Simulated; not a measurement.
NaGeF3 (model cell, started as cubic perovskite with Ge in the octahedra): phonons and vibrational spectra. It takes space group Pm-3m (No. 221, cubic). Conventional cell: a = 4.341 Å, b = 4.341 Å, c = 4.341 Å, α = 90.00°, β = 90.00°, γ = 90.00°. Na has 12 F at 3.07 Å nearest. Nearest to Ge lie 6 F at 2.17 Å. Nearest to F lie 2 Ge at 2.17 Å. Farther neighbours and most contacts between anions are not listed. The calculation used DFT PBEsol, scalar-relativistic, plane waves, PAW; PAW set soft_1, with cutoff 420 eV, 12×12×12 k-mesh, 2×2×2 q-mesh, fixed occupations, PAW set soft 1 in one of its runs. The space group after relaxation (within 0.01 Å) is Pm-3m. The volume per atom is 16.4 Å³. The gap on the k-mesh is 1.30 eV and the highest optical mode at the zone centre (no LO-TO term) is 145 cm⁻¹. The top of the zone-centre spectrum with the field is 391 cm⁻¹, the lowest optical zone-centre mode is -238 cm⁻¹ and the mean high-frequency dielectric constant is 3.66. The largest Born charge (third of the trace) is 3.68 e, the lowest mode on the q mesh (acoustic modes at Γ apart) is -238 cm⁻¹ and the highest frequency on the path or at a solved wavevector is 418 cm⁻¹. For “imaginary modes on the 2×2×2 q mesh” the answer is yes. It took 6 runs, 6 min in all on 8 threads of Arm Neoverse V1, shared host (the runs of this entry). Modes are clearly imaginary (beyond 10i cm⁻¹) at 4 of the 4 irreducible wavevectors, most at Γ (237.6i cm⁻¹), so this structure is not a minimum of the energy. Without the field, the optical modes at Γ span -238 to 145 cm⁻¹ (negative means imaginary). The structure was built from a prototype and need not be the compound's stable phase. The program's warnings: metallic iterate and vibrations at or below zero. The PAW files were made for PBE and serve the other functionals too. The starting cell was built on a prototype and not taken from a measurement, so the phase need not exist. With the macroscopic field of the longitudinal modes the top of the zone-centre spectrum lies at 391 cm⁻¹, against 145 cm⁻¹ without it. The q mesh stands for a supercell only 8.7 Å across, so branches between the solved wavevectors are rough. These are harmonic frequencies at zero temperature: anharmonic shifts, linewidths and thermal expansion are left out.

[Hosts, paths, dates, database ids (printed as entryN), source tags and the programs' standing remarks are cut or masked in the printed files.]
